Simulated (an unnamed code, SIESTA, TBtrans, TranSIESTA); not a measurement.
# Transport through two Pb(111) faces with their outer planes 4.4 Å apart, part 3 of 4

Which level of theory is enough for the transmission of two Pb(111) faces with their outer planes 4.4 Å apart? The current runs along the third cell vector; the first and last atoms are layers of the leads.

SIESTA 5.4.2, TranSIESTA 5.4.2, TBtrans 5.4.2 and the unnamed code; PBE, numerical atomic orbitals (DZP), PseudoDojo norm-conserving files converted to PSML; other levels are named step by step (the session's first sound run).

So far, transmission at the Fermi level: step 4 (T(E) at 0 V, case PBE, DZP) 0.410; step 5 (unnamed code, PBE, case plane waves) 0.419. Also open channels of the lead: step 4 1.23.

### 7. Transmission at zero bias, case basis TZP, energy shift 0.002 Ry

This step: PBE, numerical atomic orbitals (TZP), PseudoDojo norm-conserving files converted to PSML; open system by non-equilibrium Green functions (TBtrans 5.4.2).

Contents of TBT.fdf:

```
TS.Voltage 0 eV
%block TBT.k
  14 0 0 0.0
  0 14 0 0.0
  0 0 1 0.0
%endblock TBT.k
%block TBT.Contour.line
  from -1.02 eV to 1.02 eV
  delta 0.04 eV
  method mid-rule
%endblock TBT.Contour.line
TBT.T.Bulk true
TBT.DOS.Gf true
TBT.T.Eig 0
TBT.Elecs.Eta 0.0001 eV
%include DEV.fdf
```

Launch:

```
$ OMP_NUM_THREADS=1 mpirun -n 4 tbtrans TBT.fdf > long.tbt0.out
```

The program printed:

```text
[set-up: chosen lines alone; mixer, timer, moment and ruler lines and repeats of a warning are left out throughout]
                           *  WELCOME TO TBtrans  *
reinit: Reading from file TBT.fdf
reinit: System Label: DEV
tbt: Number of transport k-points = 100
tbt: Electronic temperature (reference)             =  300.0000 K
tbt: No applied bias
tbt:           >> Electrodes <<
tbt: >> Left
tbt:   Chemical shift                               =    0.000000 eV
tbt:   Electronic temperature                       =  300.000000 K
[...]
Overlap          :  S(64,11372)|@R=2 =   0.00
 Right principal cell is extending out with 384 elements:
    Atom 1 connects with atom 3
    Orbital 20 connects with orbital 64
    Hamiltonian value: |H(20,21382)|@R=-2 =  0.930E-15 eV
    Overlap          :  S(20,21382)|@R=-2 =   0.00
Region (6): [A]-device
  [ 4 -- 9 ]
  [ 1 -- 3 ]
  [ 4 -- 6 ]
  [ 10 -- 12 ]
  [ 7 -- 9 ]
Region (3): [TRI] device region
tbt: Estimated file size of DEV.TBT.nc: 5.204 MB
[...]
Currents (ensure entire Fermi function window):
Left -> Right, V [V] / I [A]:  0.00000     V /  0.00000     A
Left -> Right, V [V] / P [W]:  0.00000     V /  0.00000     W
```

One spin. Transmission against energy, zero at the Fermi level:

energy (eV), transmission and a bar from the least value:
```
   -1.000      0.323 
   -0.920      0.336 ##
   -0.880      0.340 ##
   -0.800      0.343 ##
   -0.720      0.341 ##
   -0.640      0.351 ####
   -0.600      0.351 ####
   -0.520      0.361 #####
   -0.440      0.361 #####
   -0.360      0.372 ######
   -0.320      0.374 ######
   -0.240      0.384 ########
   -0.160      0.396 #########
   -0.120      0.399 #########
   -0.040      0.410 ###########
    0.000      0.413 ###########
    0.040      0.417 ############
    0.120      0.430 #############
    0.160      0.433 ##############
    0.240      0.443 ###############
    0.320      0.459 #################
    0.360      0.474 ###################
    0.440      0.479 ###################
    0.520      0.486 ####################
    0.600      0.485 ####################
    0.640      0.486 ####################
    0.720      0.489 ####################
    0.800      0.509 #######################
    0.880      0.531 ##########################
    0.920      0.541 ###########################
    1.000      0.566 ##############################
```

The conductance is 0.413 G0, within 0.5 % of that of the case PBE, DZP. Per area that is a resistance of 0.00342 Ω µm², or 2.28 fΩ m² once the contact resistance of the lead's 1.245 channels (thermal mean) is taken off.

### 8. The junction at zero bias, case basis TZP

This step: PBE, numerical atomic orbitals (TZP), PseudoDojo norm-conserving files converted to PSML; open system by non-equilibrium Green functions (TranSIESTA 5.4.2).

Changed here: basis TZP. A smaller basis is cheaper as a rule and a larger one more complete; the conductance shows what that is worth. The electrode was run again at this level first.

Contents of DEV.fdf:

```
SystemLabel DEV
NumberOfAtoms 12
NumberOfSpecies 1
%block ChemicalSpeciesLabel
  1 82 Pb
%endblock ChemicalSpeciesLabel
LatticeConstant 1.0 Ang
%block LatticeVectors
  3.556747 0.000000 0.000000
  1.778374 3.080233 0.000000
  0.000000 0.000000 36.344790
%endblock LatticeVectors
AtomicCoordinatesFormat Ang
%block AtomicCoordinatesAndAtomicSpecies
  0.000000 0.000000 1.452036 1
  1.778374 1.026744 4.356108 1
  3.556747 2.053489 7.260180 1
  0.000000 0.000000 10.164251 1
  1.778374 1.026744 13.068323 1
  3.556747 2.053489 15.972395 1
  0.000000 0.000000 20.372395 1
  1.778374 1.026744 23.276467 1
  3.556747 2.053489 26.180539 1
  0.000000 0.000000 29.084611 1
  1.778374 1.026744 31.988683 1
  3.556747 2.053489 34.892754 1
%endblock AtomicCoordinatesAndAtomicSpecies
XC.Functional GGA
XC.Authors PBE
PAO.BasisSize TZP
PAO.EnergyShift 0.01 Ry
PAO.SplitNorm 0.15
Mesh.Cutoff 250 Ry
ElectronicTemperature 300 K
Spin non-polarized
MaxSCFIterations 200
SCF.MustConverge true
SCF.DM.Tolerance 0.002
SCF.H.Tolerance 0.03 eV
TS.SCF.DM.Tolerance 0.0001
TS.SCF.H.Tolerance 2.205e-04 Ry
SCF.Mixer.Method Pulay
SCF.Mixer.Weight 0.05
SCF.Mixer.History 10
WriteMullikenPop 1
%block kgrid.MonkhorstPack
  8 0 0 0.0
  0 8 0 0.0
  0 0 2 0.0
%endblock kgrid.MonkhorstPack
%block TS.Elecs
  Left
  Right
%endblock TS.Elecs
%block TS.Elec.Left
  HS ELEC.TSHS
  DM-init bulk
  chemical-potential Left
  semi-inf-direction -A3
  electrode-position 1
  bulk true
  Eta 0.0001 eV
  Out-of-core true
  tbt.Out-of-core false
%endblock TS.Elec.Left
%block TS.Elec.Right
  HS ELEC.TSHS
  DM-init bulk
  chemical-potential Right
  semi-inf-direction +A3
  electrode-position end -1
  bulk true
  Eta 0.0001 eV
  Out-of-core true
  tbt.Out-of-core false
%endblock TS.Elec.Right
%block TS.ChemPots
  Left
  Right
%endblock TS.ChemPots
%block TS.ChemPot.Left
  mu V/2
  contour.eq
    begin
      C-Left
      T-Left
    end
%endblock TS.ChemPot.Left
%block TS.Contour.C-Left
  part circle
  from -40.0 eV + V/2 to -10 kT + V/2
  points 25
  method g-legendre
%endblock TS.Contour.C-Left
%block TS.Contour.T-Left
  part tail
  from prev to inf
  points 10
  method g-fermi
%endblock TS.Contour.T-Left
%block TS.ChemPot.Right
  mu -V/2
  contour.eq
    begin
      C-Right
      T-Right
    end
%endblock TS.ChemPot.Right
%block TS.Contour.C-Right
  part circle
  from -40.0 eV - V/2 to -10 kT - V/2
  points 25
  method g-legendre
%endblock TS.Contour.C-Right
%block TS.Contour.T-Right
  part tail
  from prev to inf
  points 10
  method g-fermi
%endblock TS.Contour.T-Right
TS.Elecs.Neglect.Principal true
TS.Contours.Eq.Pole 2.5 eV
%block TS.Contours.nEq
  neq
%endblock TS.Contours.nEq
%block TS.Contour.nEq.neq
  part line
  from -|V|/2 - 5 kT to |V|/2 + 5 kT
  delta 0.02 eV
  method mid-rule
%endblock TS.Contour.nEq.neq
Diag.ParallelOverK true
SaveElectrostaticPotential true
DM.UseSaveDM true
SolutionMethod transiesta
TS.Voltage 0 eV
TS.SCF.dQ.Converge false
TS.Contours.nEq.Eta 0.005 eV
```

Launch:

```
$ OMP_NUM_THREADS=1 mpirun -n 4 siesta DEV.fdf > tzp.scf0.out
```

The program printed:

```text
[...]
initatomlists: Number of atoms, orbitals, and projectors:     12   264   216
siesta: k-grid: Number of k-points = 77
ts: Voltage                                         =    0.0000 Volts
Attempting to read DM, EDM from TSDE file... Failed...
Attempting to read DM from file... Failed...
InitMesh: MESH = 30 x 30 x 360 = 324000
[...]
iscf     Eharris(eV)        E_KS(eV)     FreeEng(eV)     dDmax    Ef(eV) dHmax(eV)
[...]
ts-scf:   12   -26237.934799   -26237.636696   -26237.636696  0.003464 -3.671976  0.205812
[...]
ts-scf:   14   -26237.705794   -26237.718404   -26237.718404  0.000146 -3.671976  0.015168
ts-q:    83.384    41.386     0.615    41.386     0.615  0.346E-03
ts-scf:   15   -26237.729260   -26237.723704   -26237.723704  0.000089 -3.671976  0.001236
[...]
SCF Convergence by DM+H criterion
max |DM_out - DM_in|         :     0.0000891394
max |H_out - H_in|      (eV) :     0.0012357132
     Q(TS) - Q(dev)          :     0.0003461122
SCF cycle converged after 15 iterations
Total charge                  [Q]  :    168.00035
Excess charge                [dQ]  :  3.46112E-04
siesta:         Total =  -22973.037819
siesta:         Fermi =      -3.671976
Job completed
```

The open region is not held to a fixed charge; it ends 3.5e-4 electron over neutrality, which is small.

### 9. T(E) at 0 V, case basis TZP

This step: PBE, numerical atomic orbitals (TZP), PseudoDojo norm-conserving files converted to PSML; open system by non-equilibrium Green functions (TBtrans 5.4.2).

TBT.fdf is that of step 7.

Launch:

```
$ OMP_NUM_THREADS=1 mpirun -n 4 tbtrans TBT.fdf > tzp.tbt0.out
```

The program printed:

```text
[set-up: chosen lines alone; mixer, timer, moment and ruler lines and repeats of a warning are left out throughout]
                           *  WELCOME TO TBtrans  *
reinit: Reading from file TBT.fdf
reinit: System Label: DEV
tbt: Number of transport k-points = 100
tbt: Electronic temperature (reference)             =  300.0000 K
tbt: No applied bias
tbt:           >> Electrodes <<
tbt: >> Left
tbt:   Chemical shift                               =    0.000000 eV
tbt:   Electronic temperature                       =  300.000000 K
[...]
tbt:   Chemical shift                               =    0.000000 eV
tbt:   Electronic temperature                       =  300.000000 K
tbt:   Electrode self-energy imaginary Eta          =  0.1000E-03 eV
ts:              >> TBtrans contour <<
 Left principal cell is perfect!
 Right principal cell is perfect!
Region (6): [A]-device
  [ 4 -- 9 ]
  [ 1 -- 3 ]
  [ 4 -- 5 ]
  [ 10 -- 12 ]
  [ 8 -- 9 ]
Region (4): [TRI] device region
tbt: Estimated file size of DEV.TBT.nc: 5.202 MB
[...]
Currents (ensure entire Fermi function window):
Left -> Right, V [V] / I [A]:  0.00000     V /  0.00000     A
Left -> Right, V [V] / P [W]:  0.00000     V /  0.00000     W
```

One spin. The transmission by energy, zero at the Fermi level:

energy (eV), transmission and a bar from the least value:
```
   -1.000      0.325 
   -0.920      0.338 ##
   -0.880      0.342 ##
   -0.800      0.345 ###
   -0.720      0.343 ##
   -0.640      0.354 ####
   -0.600      0.353 ####
   -0.520      0.362 #####
   -0.440      0.363 #####
   -0.360      0.374 ######
   -0.320      0.375 ######
   -0.240      0.386 ########
   -0.160      0.396 #########
   -0.120      0.400 #########
   -0.040      0.411 ###########
    0.000      0.413 ###########
    0.040      0.416 ###########
    0.120      0.430 #############
    0.160      0.433 #############
    0.240      0.443 ###############
    0.320      0.459 #################
    0.360      0.471 ##################
    0.440      0.479 ###################
    0.520      0.486 ####################
    0.600      0.485 ####################
    0.640      0.485 ####################
    0.720      0.488 ####################
    0.800      0.508 #######################
    0.880      0.531 ##########################
    0.920      0.541 ###########################
    1.000      0.567 ##############################
```

The conductance is 0.414 G0, 0.50 % over that of the case PBE, DZP. By hand: Mott's formula S = −(π²k²T/3e) d ln T/dE has the factor 7.33 µV/K × eV at 300 K; T(−0.05 eV) = 0.4094 and T(+0.05 eV) = 0.4185 give a slope of 0.220 per eV and S ≈ -1.61 µV/K, against -1.87 from the full integral. Per area that is a resistance of 0.00342 Ω µm², or 2.28 fΩ m² once the contact resistance of the lead's 1.245 channels (thermal mean) is taken off.

### 10. Self-consistent junction, 0 V, case periodic cell

This step: PBE, numerical atomic orbitals (DZP), PseudoDojo norm-conserving files converted to PSML; periodic run of the junction (SIESTA 5.4.2).

Changed here: periodic cell. A periodic run needs no contour and no self-energies in its cycle; at zero bias it agrees with the open one where the leads screen well.

DEV.fdf: that of step 8 with these lines changed.

```diff
@@ -29,3 +29,3 @@
 XC.Authors PBE
-PAO.BasisSize TZP
+PAO.BasisSize DZP
 PAO.EnergyShift 0.01 Ry
@@ -37,6 +37,4 @@
 SCF.MustConverge true
-SCF.DM.Tolerance 0.002
-SCF.H.Tolerance 0.03 eV
-TS.SCF.DM.Tolerance 0.0001
-TS.SCF.H.Tolerance 2.205e-04 Ry
+SCF.DM.Tolerance 0.0001
+SCF.H.Tolerance 0.001 eV
 SCF.Mixer.Method Pulay
@@ -134,5 +132,3 @@
 DM.UseSaveDM true
-SolutionMethod transiesta
-TS.Voltage 0 eV
-TS.SCF.dQ.Converge false
-TS.Contours.nEq.Eta 0.005 eV
+SolutionMethod diagon
+TS.HS.Save true
```

Launch:

```
$ OMP_NUM_THREADS=1 mpirun -n 4 siesta DEV.fdf > periodic.scf0.out
```

The program printed:

```text
[...]
initatomlists: Number of atoms, orbitals, and projectors:     12   216   216
siesta: k-grid: Number of k-points = 77
Attempting to read DM from file... Failed...
InitMesh: MESH = 30 x 30 x 360 = 324000
[...]
iscf     Eharris(eV)        E_KS(eV)     FreeEng(eV)     dDmax    Ef(eV) dHmax(eV)
[...]
scf:   16   -22972.396430   -22972.396434   -22972.412111  0.000163 -3.198721  0.001502
   scf:   17   -22972.396431   -22972.396433   -22972.412112  0.000077 -3.198891  0.001292
   scf:   18   -22972.396430   -22972.396431   -22972.412112  0.000104 -3.199029  0.000672
   scf:   19   -22972.396432   -22972.396432   -22972.412112  0.000010 -3.199040  0.000680
[...]
SCF Convergence by DM+H criterion
max |DM_out - DM_in|         :     0.0000097889
max |H_out - H_in|      (eV) :     0.0006796115
SCF cycle converged after 19 iterations
siesta:         Total =  -22972.396432
siesta:         Fermi =      -3.199040
Job completed
```

Hardware: 4 MPI ranks.

Counted from each run's Fermi level, the end layer's on-site energies lie 0.0099 eV from those of the bulk electrode, a small step on average.

### 11. T(E) at 0 V, case periodic cell

This step: PBE, numerical atomic orbitals (DZP), PseudoDojo norm-conserving files converted to PSML; Hamiltonian of the periodic cell between leads' self-energies (TBtrans 5.4.2).

TBT.fdf: that of step 9 with these lines changed.

```diff
@@ -1,2 +1,3 @@
 TS.Voltage 0 eV
+TBT.HS DEV.TSHS
 %block TBT.k
```

Launch:

```
$ OMP_NUM_THREADS=1 mpirun -n 4 tbtrans TBT.fdf > periodic.tbt0.out
```

The program printed:

```text
[set-up: chosen lines alone; mixer, timer, moment and ruler lines and repeats of a warning are left out throughout]
                           *  WELCOME TO TBtrans  *
reinit: Reading from file TBT.fdf
reinit: System Label: DEV
tbt: Number of transport k-points = 100
tbt: Electronic temperature (reference)             =  300.0000 K
tbt: No applied bias
tbt:           >> Electrodes <<
tbt: >> Left
tbt:   Chemical shift                               =    0.000000 eV
tbt:   Electronic temperature                       =  300.000000 K
[...]
tbt:   Chemical shift                               =    0.000000 eV
tbt:   Electronic temperature                       =  300.000000 K
tbt:   Electrode self-energy imaginary Eta          =  0.1000E-03 eV
ts:              >> TBtrans contour <<
 Left principal cell is perfect!
 Right principal cell is perfect!
Region (6): [A]-device
  [ 4 -- 9 ]
  [ 1 -- 3 ]
  [ 4 -- 5 ]
  [ 10 -- 12 ]
  [ 8 -- 9 ]
Region (4): [TRI] device region
tbt: Estimated file size of DEV.TBT.nc: 4.268 MB
[...]
Currents (ensure entire Fermi function window):
Left -> Right, V [V] / I [A]:  0.00000     V /  0.00000     A
Left -> Right, V [V] / P [W]:  0.00000     V /  0.00000     W
```

One spin. Table of transmission by energy, zero at the Fermi level:

```csv
energy (eV),transmission
-1.000,0.327
-0.920,0.339
-0.800,0.344
-0.720,0.345
-0.600,0.349
-0.520,0.360
-0.440,0.363
-0.320,0.375
-0.240,0.385
-0.160,0.394
-0.040,0.407
0.000,0.409
0.040,0.415
0.160,0.430
0.240,0.442
0.320,0.457
0.440,0.489
0.520,0.484
0.600,0.483
0.720,0.488
0.800,0.510
0.920,0.541
1.000,0.567
```

The conductance is 0.411 G0, within 0.5 % of that of the case PBE, DZP. Per area that is a resistance of 0.00344 Ω µm², or 2.31 fΩ m² once the contact resistance of the lead's 1.248 channels (thermal mean) is taken off.

### 12. Self-consistent junction, 0 V, case basis SZ

This step: PBE, numerical atomic orbitals (SZ), PseudoDojo norm-conserving files converted to PSML; open system by non-equilibrium Green functions (TranSIESTA 5.4.2).

Changed here: basis SZ. A smaller basis is cheaper as a rule and a larger one more complete; the conductance shows what that is worth. The electrode was run again at this level first.

DEV.fdf: that of step 10 with these lines changed.

```diff
@@ -29,3 +29,3 @@
 XC.Authors PBE
-PAO.BasisSize DZP
+PAO.BasisSize SZ
 PAO.EnergyShift 0.01 Ry
@@ -37,4 +37,6 @@
 SCF.MustConverge true
-SCF.DM.Tolerance 0.0001
-SCF.H.Tolerance 0.001 eV
+SCF.DM.Tolerance 0.002
+SCF.H.Tolerance 0.03 eV
+TS.SCF.DM.Tolerance 0.0001
+TS.SCF.H.Tolerance 2.205e-04 Ry
 SCF.Mixer.Method Pulay
@@ -132,3 +134,5 @@
 DM.UseSaveDM true
-SolutionMethod diagon
-TS.HS.Save true
+SolutionMethod transiesta
+TS.Voltage 0 eV
+TS.SCF.dQ.Converge false
+TS.Contours.nEq.Eta 0.005 eV
```

Launch:

```
$ OMP_NUM_THREADS=1 mpirun -n 4 siesta DEV.fdf > sz.scf0.out
```

The program printed:

```text
[...]
initatomlists: Number of atoms, orbitals, and projectors:     12   108   216
siesta: k-grid: Number of k-points = 77
ts: Voltage                                         =    0.0000 Volts
Attempting to read DM, EDM from TSDE file... Failed...
Attempting to read DM from file... Failed...
InitMesh: MESH = 30 x 30 x 360 = 324000
[...]
iscf     Eharris(eV)        E_KS(eV)     FreeEng(eV)     dDmax    Ef(eV) dHmax(eV)
[...]
ts-scf:    9   -26307.164049   -26307.169575   -26307.169575  0.000191 -3.136313  0.215837
[...]
ts-scf:   11   -26307.173406   -26307.183728   -26307.183728  0.000383 -3.136313  0.001556
ts-q:    83.624    41.634     0.371    41.634     0.371  0.130E-02
ts-scf:   12   -26307.183735   -26307.183732   -26307.183732  0.000010 -3.136313  0.001394
[...]
SCF Convergence by DM+H criterion
max |DM_out - DM_in|         :     0.0000102325
max |H_out - H_in|      (eV) :     0.0013943463
     Q(TS) - Q(dev)          :     0.0013037763
SCF cycle converged after 12 iterations
Total charge                  [Q]  :    168.00130
Excess charge                [dQ]  :  1.30378E-03
siesta:         Total =  -22959.952631
siesta:         Fermi =      -3.136313
Job completed
```

Hardware: 4 MPI ranks.

The open region is not held to a fixed charge; it ends 0.0013 electron over neutrality, which is small.

(Continued in part 4 of 4.)

[Logs are printed without paths, hosts, clocks, repeated set-up lines and the standing remarks that a program may print on its own settings, such as how far it seeks lower states.]

[Hosts, paths, dates, database ids (printed as entryN), source tags and the programs' standing remarks are cut or masked in the printed files.]

[The hand estimate by Mott's formula is printed only where it lies within 25 % of the full integral.]
